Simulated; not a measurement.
**Scatterers in a linear B chain**

Which defect blocks the current most, and in which spin?

Method: DFT PBE, plane waves, PAW; relaxation of a chain's period, in the first sound run; inputs show where later runs differ.

### 1. The starting structure

The cell holds 1 atom: 1 B. Cell: a = 7.500 Å, b = 7.500 Å, c = 1.562 Å, α = 90.0°, β = 90.0°, γ = 90.0°. Vacuum lies along a and b. The structure's axis is c.

Coordinates:

```cif
data_structure
_symmetry_space_group_name_H-M 'P 1'
_symmetry_Int_Tables_number 1
_cell_length_a 7.5000
_cell_length_b 7.5000
_cell_length_c 1.5624
_cell_angle_alpha 90.000
_cell_angle_beta 90.000
_cell_angle_gamma 90.000
_cell_volume 87.89
loop_
_atom_site_label
_atom_site_type_symbol
_atom_site_fract_x
_atom_site_fract_y
_atom_site_fract_z
_atom_site_occupancy
B1 B 0.50000 0.50000 0.00000 1
```

### 2. Relaxing the period

Band widths follow the bond lengths, so the chain is relaxed first. The atoms and the third cell vector are free; the box across stays fixed as vacuum. Moments are seeded so that a magnetic state can form if it lies lower. A Fermi-Dirac smearing is set since the result may be a metal. The pressure printed is a third of the stress's trace over the whole box, vacuum included; only the stress along the axis is relaxed.

Input file input.yaml:

```yaml
crystal:
  lattice:
    - [7.5, 0.0, 0.0]
    - [0.0, 7.5, 0.0]
    - [0.0, 0.0, 1.5624]
  atoms:
    - { symbol: B, position: [0.5, 0.5, 0.0], spin: 0.3 }
magnetization:
  spin_polarized: true
kpoints:
  mp_grid: { grid: [1, 1, 52] }
scf:
  occupations: { method: fermi_dirac, width: 0.05 }
hamiltonian:
  xc: pbe
relax:
  cell: { fix: [a, b, alpha, beta, gamma] }
  max_steps: 60
```

Started as:

```
dft run input.yaml --threads 4 --pin off --max-ram 8192MiB --backend cpu --events-out ev --progress --plain --runs-dir out
```

Numbers of over 12 decimals in the logs are rounded to 6 here.

The program printed:

```text
Engine: dft, x86_64-unknown-linux-gnu
Pseudopotentials: kind: paw
Pseudopotential: B, paw, valence charge 3, recommended cutoff 420 eV (normal), B.paw
Functional definition: PBE
  parameter kappa = 0.804
  parameter beta = 0.066725
  exchange = pbe_x(kappa = kappa, mu = beta*pi^2/3)
  correlation = pbe_c(beta = beta)
Crystal: 1 atoms, lattice volume = 87.885 Å³
Basis set: ecut = 420 eV, 1733 PW (Γ), exchange–correlation on 108×108×24 points (8 copies of the dense FFT grid, shifted against one another)
Bands: 6, of which v1, the nominal top of the filled ones, is band 2 counted from 1 (1 counted from 0)
Symmetry: 16 space group operations
Space group: P4/mmm (ITA 123), of the structure as read, at distance tolerance 4.4e-5 Å
Magnetic group: BNS 123.339 (UNI 999), of the structure as read, at distance tolerance 4.4e-5 Å
k-points: 27 of 52
Non-local potential: B, projectors of the file, l = 0: 2, l = 1: 2, l = 2: 1
PAW form: soft (Blöchl's): semilocal exchange-correlation on the pseudo side does not see the compensation charge
PAW one-centre angular grid: B, 110 points (default); XC on 64 Gauss nodes
Initial density: superposition of atomic densities (neutral atoms: chi_scale 0, normalization atom)
Starting moments: Σ|m| = 0.3 μB on 1 of 1 site
Initial wavefunctions: pseudopotential atomic-orbital guess
Functional: x = pbe(κ = 0.804, μ = 0.219515), c = pbe(β = 0.066725)
SCF iter   1: F=—  HF=-154.910831 eV  |F-HF|=—  |Δ(HF+E_count)|=         —  Δρ=2.35e-2 (↑1.93e-2 ↓2.35e-2)  dr2=1.64e0  dr2_m=9.03e-3  M=0.125 μB ∫|m|=0.125 μB  β_m=0.30  ethr=3.10e-3  ⟨swp⟩=6.3  Hψ=2914  notcnv=0
preconditioner: auto → none  [insulator: Δε(μ)=0.137 eV  Ē_g=14.159 eV  σ=0.050 eV  W_gap=0.59  n_scr=8 (ndim 8)  ℏωp=6.9 eV  f_vac=0.588  D(μ)=0.56/eV (n_scr^D=4)  ε∞_Penn≈1.2]
SCF iter   2: F=—  HF=-154.428820 eV  |F-HF|=—  |Δ(HF+E_count)|=   4.82e-1  Δρ=1.45e-2 (↑1.14e-2 ↓1.45e-2)  dr2=5.24e-1  dr2_m=6.09e-3  M=0.107 μB ∫|m|=0.107 μB  β_m=0.30  ethr=3.10e-3  ⟨swp⟩=2.4  Hψ=1041  notcnv=0  defer=20
preconditioner: auto → LDOS  [metal: Δε(μ)=0.079 eV  Ē_g=13.345 eV  σ=0.050 eV  W_gap=0.38  n_scr=8 (ndim 8)  ℏωp=6.9 eV  f_vac=0.620  D(μ)=0.70/eV (n_scr^D=8)]
spin=Collinear: LDOS preconditioning applied to the charge; magnetization (m = ρ↑ − ρ↓) channel mixes plain (no charge-response kernel on spin).
SCF iter   3: F=—  HF=-154.228682 eV  |F-HF|=—  |Δ(HF+E_count)|=   2.00e-1  Δρ=3.81e-3 (↑3.81e-3 ↓3.08e-3)  dr2=1.64e-2  dr2_m=4.26e-3  M=0.085 μB ∫|m|=0.086 μB  β_m=0.30  ethr=3.10e-3  ⟨swp⟩=2.8  Hψ=633  notcnv=0  defer=20
SCF iter   4: F=—  HF=-154.228725 eV  |F-HF|=—  |Δ(HF+E_count)|=   4.36e-5  Δρ=2.69e-3 (↑2.69e-3 ↓2.53e-3)  dr2=5.83e-3  dr2_m=2.83e-3  M=0.067 μB ∫|m|=0.068 μB  β_m=0.30  ethr=5.46e-4  ⟨swp⟩=2.0  Hψ=598  notcnv=0  defer=33
SCF iter   5: F=—  HF=-154.230470 eV  |F-HF|=—  |Δ(HF+E_count)|=   1.74e-3  Δρ=1.64e-3 (↑1.64e-3 ↓1.54e-3)  dr2=1.67e-4  dr2_m=1.89e-3  M=0.051 μB ∫|m|=0.052 μB  β_m=0.30  ethr=1.94e-4  ⟨swp⟩=2.0  Hψ=486  notcnv=0  defer=33
SCF iter   6: F=—  HF=-154.232353 eV  |F-HF|=—  |Δ(HF+E_count)|=   1.88e-3  Δρ=1.30e-3 (↑1.30e-3 ↓1.29e-3)  dr2=5.03e-5  dr2_m=1.30e-3  M=0.039 μB ∫|m|=0.039 μB  β_m=0.30  ethr=5.56e-6  ⟨swp⟩=2.6  Hψ=480  notcnv=0  defer=33
SCF iter   7: F=—  HF=-154.233660 eV  |F-HF|=—  |Δ(HF+E_count)|=   1.31e-3  Δρ=1.04e-3 (↑1.04e-3 ↓1.04e-3)  dr2=6.24e-7  dr2_m=8.71e-4  M=0.029 μB ∫|m|=0.030 μB  β_m=0.30  ethr=1.68e-6  ⟨swp⟩=2.0  Hψ=593  notcnv=0  defer=33
SCF iter   8: F=—  HF=-154.234399 eV  |F-HF|=—  |Δ(HF+E_count)|=   7.39e-4  Δρ=8.44e-4 (↑8.44e-4 ↓8.44e-4)  dr2=2.11e-7  dr2_m=5.73e-4  M=0.022 μB ∫|m|=0.023 μB  β_m=0.30  ethr=2.08e-8  ⟨swp⟩=3.0  Hψ=466  notcnv=0  defer=33
Mixer restart at iter 8: flushing history
spin-set hold released at iteration 8 (site moments contracting): the magnetisation degrees of freedom join the quasi-Newton model from the next iteration; the mixer history was flushed
SCF iter   9: F=—  HF=-154.234901 eV  |F-HF|=—  |Δ(HF+E_count)|=   5.02e-4  Δρ=6.77e-4 (↑6.77e-4 ↓6.77e-4)  dr2=1.22e-7  dr2_m=3.70e-4  M=0.017 μB ∫|m|=0.018 μB  β_m=0.53  ethr=7.04e-9  ⟨swp⟩=3.1  Hψ=462  notcnv=0  defer=33
SCF iter  10: F=—  HF=-154.235810 eV  |F-HF|=—  |Δ(HF+E_count)|=   9.09e-4  Δρ=1.01e-4 (↑1.01e-4 ↓1.01e-4)  dr2=8.21e-10  dr2_m=8.21e-6  M=0.003 μB ∫|m|=0.003 μB  β_m=0.80  ethr=4.06e-9  ⟨swp⟩=3.8  Hψ=534  notcnv=0  defer=33
SCF iter  11: F=—  HF=-154.235841 eV  |F-HF|=—  |Δ(HF+E_count)|=   3.10e-5  Δρ=2.30e-5 (↑2.29e-5 ↓2.30e-5)  dr2=8.97e-11  dr2_m=4.24e-7  M=0.001 μB ∫|m|=0.001 μB  β_m=0.90  ethr=2.74e-11  ⟨swp⟩=5.1  Hψ=796  notcnv=0
SCF iter  12: F=—  HF=-154.235842 eV  |F-HF|=—  |Δ(HF+E_count)|=   1.41e-6  Δρ=5.20e-7 (↑5.20e-7 ↓5.07e-7)  dr2=1.09e-12  dr2_m=2.12e-10  M=0.000 μB ∫|m|=0.000 μB  β_m=0.95  ethr=2.99e-12  ⟨swp⟩=4.6  Hψ=744  notcnv=0
SCF iter  13: F=-154.235842 eV  HF=-154.235842 eV  |F-HF|=3.89e-12  |Δ(HF+E_count)|=  9.58e-10  Δρ=4.39e-8 (↑3.40e-8 ↓4.39e-8)  dr2=1.46e-13  dr2_m=1.21e-12  M=0.000 μB ∫|m|=0.000 μB  ethr=1.00e-12  ⟨swp⟩=3.0  Hψ=589  notcnv=0
WARN: the starting moments were not kept: the SCF closed with an absolute magnetisation of 5.6e-7 μB, where they sum to 0.3 μB in size (1 site). That is at most 0.1 of that sum. Measured as dr2_m measures the in/out step, that magnetisation stands 6.6e-14 eV from none, at or under the dr2_threshold of 1.0e-7 eV: it is no larger than a step whose dr2_m would equal this threshold. The system may hold no moment; this SC [...]
SCF 1 converged in 13 iterations: F = -154.235842 eV  dr2 = 1.46e-13
  greatest PAW one-centre occupation: 0.592 electrons in one spin orbital (limit 2), on the B atom at site 0 (counted from 0), in its partial waves of l = 0
relax step   1: F+E_penalty+E_count = -154.23584231 eV  Δ(F+E_penalty+E_count) = +0.000e0 eV  max|allowed force component| = 0.000e0 eV/Å  Δτ_max = 0.0000 Å  P = -0.327 GPa  Ω = 87.885 Å³  fix = [a, b, alpha, beta, gamma]  reactions: a +0.061, b +0.061 GPa  (13 SCF iters, dr2 threshold 1.00e-7 eV, accepted)
Crystal: 1 atoms, lattice volume = 87.414 Å³
Basis set: ecut = 420 eV, 1725 PW (Γ), exchange–correlation on 108×108×24 points (8 copies of the dense FFT grid, shifted against one another)
Initial density: handed on by an earlier stage of this run
Starting moments: Σ|m| = 0.3 μB on 1 of 1 site; this step starts from the density that it was given
Initial wavefunctions: those handed on with the density
iter 1 solved again at ethr=1.62e-5 eV; its pass at ethr=3.10e-3 eV (dr2=4.87e-4 eV) is discarded
[...]
Crystal: 1 atoms, lattice volume = 87.134 Å³
iter 1 solved again at ethr=5.92e-6 eV; its pass at ethr=3.10e-3 eV (dr2=1.77e-4 eV) is discarded
SCF iter   1: F=—  HF=-154.238648 eV  |F-HF|=—  |Δ(HF+E_count)|=         —  Δρ=2.31e-4 (↑2.09e-4 ↓2.31e-4)  dr2=2.06e-4  dr2_m=2.11e-7  M=0.000 μB ∫|m|=0.000 μB  β_m=0.30  ethr=5.92e-6  ⟨swp⟩=2.0  Hψ=3395  notcnv=0
preconditioner: auto → none  [insulator: Δε(μ)=0.287 eV  Ē_g=12.595 eV  σ=0.050 eV  W_gap=0.89  n_scr=8 (ndim 8)  ℏωp=6.9 eV  f_vac=0.647  D(μ)=0.31/eV (n_scr^D=0)  ε∞_Penn≈1.3]
SCF iter   2: F=—  HF=-154.238581 eV  |F-HF|=—  |Δ(HF+E_count)|=   6.70e-5  Δρ=1.31e-4 (↑1.16e-4 ↓1.31e-4)  dr2=5.60e-5  dr2_m=1.17e-7  M=0.000 μB ∫|m|=0.000 μB  β_m=0.47  ethr=5.92e-6  ⟨swp⟩=1.4  Hψ=375  notcnv=0
SCF iter   3: F=—  HF=-154.238557 eV  |F-HF|=—  |Δ(HF+E_count)|=   2.40e-5  Δρ=1.61e-5 (↑1.46e-5 ↓1.61e-5)  dr2=3.00e-7  dr2_m=1.69e-8  M=0.000 μB ∫|m|=0.000 μB  β_m=0.68  ethr=1.87e-6  ⟨swp⟩=2.0  Hψ=404  notcnv=0
iter 4 did not close the SCF: its close was put off for a magnetic moment that had not settled (scf_convergence_deferred on its scf_iter line)
SCF iter   4: F=-154.238557 eV  HF=-154.238557 eV  |F-HF|=1.85e-9  |Δ(HF+E_count)|=   8.52e-9  Δρ=1.74e-6 (↑1.74e-6 ↓1.39e-6)  dr2=2.18e-9  dr2_m=7.93e-10  M=0.000 μB ∫|m|=0.000 μB  β_m=0.84  ethr=3.33e-9  ⟨swp⟩=4.0  Hψ=747  notcnv=0
iter 5 did not close the SCF: its close was put off for a magnetic moment that had not settled (scf_convergence_deferred on its scf_iter line)
SCF iter   5: F=-154.238557 eV  HF=-154.238557 eV  |F-HF|=1.37e-10  |Δ(HF+E_count)|=   2.41e-9  Δρ=3.00e-7 (↑3.00e-7 ↓2.78e-7)  dr2=9.75e-12  dr2_m=6.30e-11  M=0.000 μB ∫|m|=0.000 μB  β_m=0.92  ethr=7.27e-11  ⟨swp⟩=1.2  Hψ=907  notcnv=0
SCF iter   6: F=-154.238557 eV  HF=-154.238557 eV  |F-HF|=3.44e-12  |Δ(HF+E_count)|=  1.93e-10  Δρ=4.72e-8 (↑4.23e-8 ↓4.72e-8)  dr2=2.59e-13  dr2_m=1.54e-12  M=0.000 μB ∫|m|=0.000 μB  ethr=1.00e-12  ⟨swp⟩=1.0  Hψ=899  notcnv=0
the starting moments were not kept: the SCF closed with an absolute magnetisation of 1.1e-6 μB, where they sum to 0.3 μB in size (1 site). That is at most 0.1 of that sum. Measured as dr2_m measures the in/out step, that magnetisation stands 3.5e-13 eV from none, at or under the dr2_threshold of 1.0e-7 eV: it is no larger than a step whose dr2_m would equal this threshold.
SCF 3 converged in 6 iterations: F = -154.238557 eV  dr2 = 2.59e-13
  greatest PAW one-centre occupation: 0.598 electrons in one spin orbital (limit 2), on the B atom at site 0 (counted from 0), in its partial waves of l = 0
relax step   3: F+E_penalty+E_count = -154.23855667 eV  Δ(F+E_penalty+E_count) = -3.991e-4 eV  max|allowed force component| = 0.000e0 eV/Å  Δτ_max = 0.0000 Å  P = +0.045 GPa  Ω = 87.134 Å³  energy of the carried Pulay correction = +1.264e-4 eV  fix = [a, b, alpha, beta, gamma]  reactions: a +0.062, b +0.062 GPa  (6 SCF iters, dr2 threshold 1.00e-7 eV, accepted)
Initial wavefunctions: pseudopotential atomic-orbital guess (no wavefunctions were taken with the density)
iter 1 solved again at ethr=3.92e-7 eV; its pass at ethr=3.10e-3 eV (dr2=1.18e-5 eV) is discarded
SCF iter   1: F=—  HF=-154.238446 eV  |F-HF|=—  |Δ(HF+E_count)|=         —  Δρ=6.34e-6 (↑6.34e-6 ↓6.33e-6)  dr2=1.37e-8  dr2_m=1.53e-12  M=0.000 μB ∫|m|=0.000 μB  β_m=0.30  ethr=3.92e-7  ⟨swp⟩=3.1  Hψ=3810  notcnv=0
eigensolver tolerance schedule: the retry pair's looser diagonalisation over-reported the residual by 858.21 of it (diagonalisation noise at 0.12 of the residual, at the tolerance the schedule requests for it); recorded, not acted on — ethr = c·dr2/N_el stays at c = 1.0e-1
preconditioner: auto → none  [insulator: Δε(μ)=0.288 eV  Ē_g=12.576 eV  σ=0.050 eV  W_gap=0.89  n_scr=8 (ndim 8)  ℏωp=6.9 eV  f_vac=0.648  D(μ)=0.31/eV (n_scr^D=0)  ε∞_Penn≈1.3]
SCF iter   2: F=—  HF=-154.238446 eV  |F-HF|=—  |Δ(HF+E_count)|=   1.69e-7  Δρ=4.47e-6 (↑4.47e-6 ↓4.46e-6)  dr2=6.77e-9  dr2_m=9.74e-13  M=0.000 μB ∫|m|=0.000 μB  β_m=0.65  ethr=4.56e-10  ⟨swp⟩=2.3  Hψ=433  notcnv=0
SCF iter   3: F=—  HF=-154.238446 eV  |F-HF|=—  |Δ(HF+E_count)|=   3.17e-8  Δρ=1.07e-7 (↑1.07e-7 ↓1.03e-7)  dr2=3.77e-11  dr2_m=5.43e-14  M=0.000 μB ∫|m|=0.000 μB  β_m=0.58  ethr=2.26e-10  ⟨swp⟩=2.1  Hψ=406  notcnv=0
SCF iter   4: F=-154.238446 eV  HF=-154.238446 eV  |F-HF|=2.19e-12  |Δ(HF+E_count)|=  1.56e-10  Δρ=4.21e-8 (↑4.21e-8 ↓3.85e-8)  dr2=3.66e-12  dr2_m=2.56e-14  M=0.000 μB ∫|m|=0.000 μB  ethr=1.00e-12  ⟨swp⟩=5.4  Hψ=860  notcnv=0
the starting moments were not kept: the SCF closed with an absolute magnetisation of 1.5e-7 μB, where they sum to 0.3 μB in size (1 site). That is at most 0.1 of that sum. Measured as dr2_m measures the in/out step, that magnetisation stands 6.0e-15 eV from none, at or under the dr2_threshold of 1.0e-11 eV: it is no larger than a step whose dr2_m would equal this threshold.
SCF 4 converged in 4 iterations: F = -154.238446 eV  dr2 = 3.66e-12
relax step   4: F+E_penalty+E_count = -154.23844643 eV  Δ(F+E_penalty+E_count) = +1.102e-4 eV  max|allowed force component| = 0.000e0 eV/Å  Δτ_max = 0.0000 Å  P = +0.043 GPa  Ω = 87.134 Å³  fix = [a, b, alpha, beta, gamma]  reactions: a +0.061, b +0.061 GPa  stress off target by 7.02e-3 GPa on what of the cell is left free  SCF on the basis re-selected at this cell (its energy is not comparable with the rows above)  (4 SCF iters)
basis re-selected at this cell: Δ(F+E_penalty+E_count) = +1.102e-4 eV, ΔP = -0.002 GPa vs the last step (what re-selecting the basis moved, of the pressure what is left beyond the Pulay correction that the steps carried, after the strain that the cell walked since its last selection, with what the two solves' SCF thresholds leave and, on support functions, any second-order correction that the steps lacked; it is no measure of the basis error at this ecutwfc). This SCF's stress stands 7.02e-3 GPa from its target on what of the cell is left free (relax.cell.stress_tol is 5.00e-2 GPa) and its largest allowed force component is 0.00e0 eV/Å (relax.f_tol is 1.00e-2 eV/Å): [rest of the remark cut]
SCF converged after 4 iterations
Magnetization: 0.0000 μB (1.5000 up, 1.5000 down)
Absolute magnetization: 0.0000 μB (∫|ρ↑−ρ↓|, with the PAW one-centre terms)
Spin contamination: 0.0000 ħ² per cell (⟨S²⟩ above its minimum at these occupations)
Per-site moments (μB) at R_I (Å): [(2.37226875191496e-8, 0.638982)]
Free energy (F): -154.238446 eV
Harris-Foulkes:  -154.238446 eV  (|F-HF|=2.19e-12)
Internal energy: -154.235215 eV  (E = F + TS)
E sigma→0 (E₀):  -154.236831 eV
Entropy (-TS):   -0.003232 eV (-3.232 meV/atom)
Fermi energy:    -4.521076 eV
--- Per-component energies (eV) ---
  E_band       = -25.423237
  E_kinetic    = 43.758101
  E_local      = -186.356920  (includes V_loc(G=0)·N_el)
  E_nonlocal   = 13.572526
  E_hartree    = 70.550116
  E_xc         = -29.654254
  E_vxc        = -34.684663  (∫ρ·V_xc dr)
  E_paw        = -78.720908  (= ΣΔE_a)
  E_vpaw       = -2.812531  (= ΣTr[D̂ρ^β])
  E_aug_tail   = -0.000003  (compensation charges beyond the density's cutoff)
  E_ewald      = 12.616128
  E_smearing   = -0.003232  (= −TS)
  E_closure    = -0.000000  (closes the sum)
  Σ components = -154.238446   (vs F -154.238446, Δ=0.00e0)
--- Forces (eV/Å), atoms counted from 1 ---
  atom   1  B      0.00000000    -0.00000000     0.00000000
  max |Σ_I F_I| component: 5.52e-30 eV/Å
--- Stress (GPa, compression-positive) ---
        0.061141       0.000000       0.000000
        0.000000       0.061141       0.000000
        0.000000       0.000000       0.007015
  P = ⅓ Tr σ = 0.0431 GPa (0.431 kbar)
--- Relaxed structure (3 steps of the walk, 3 accepted, 1 SCFs on fresh bases) ---
  F+E_penalty+E_count = -154.23844643 eV   max|allowed force component| = 0.000e0 eV/Å   (the final SCF, on the basis selected at the relaxed cell)
  cell:  # Å, volume = 87.1339 Å³
    - [7.5, 0.0, 0.0]
    - [0.0, 7.5, 0.0]
    - [0.0, 0.0, 1.549048]
  atoms:
    - { symbol: B, position: [0.5, 0.5, 0.0] }
```

Wall time 2 s (4 threads of Intel Xeon Platinum 8488C (Sapphire Rapids), shared host); peak memory 0.38 GiB; 6.7 s of CPU time.

Step by step:

```csv
step,energy less that of the first step (eV),largest force component (eV/Å),pressure (GPa),volume (Å³)
1,0.0000,0.0000,-0.33,87.89
2,-0.0023,0.0000,-0.10,87.41
3,-0.0027,0.0000,0.05,87.13
4*,-0.0026,0.0000,0.04,87.13
```

Relaxation steps marked * repeat the geometry before them on a plane-wave basis chosen anew for their cell, so energy and pressure can jump there.

```csv
cell as run,before,after,change
c (Å),1.562,1.549,-0.9 %
```

Final coordinates:

```xyz
1
Lattice="7.5000 0.0000 0.0000 0.0000 7.5000 0.0000 0.0000 0.0000 1.5490" Properties=species:S:1:pos:R:3
B     3.7500    3.7500    0.0000
```

This step gave:

| Quantity | Value |
| --- | --- |
| energy at zero smearing | -154.2368 eV |
| cell length along the wire | 1.549 Å |

The cell's length comes to 1.549 Å with no moment.

(Continued in part 2 of 5.)

[Logs are printed without paths, hosts, clocks, repeated set-up lines and the standing remarks that a program may print on its own settings, such as how far it seeks lower states.]

[Hosts, paths, dates, database ids (printed as entryN), source tags and the programs' standing remarks are cut or masked in the printed files.]
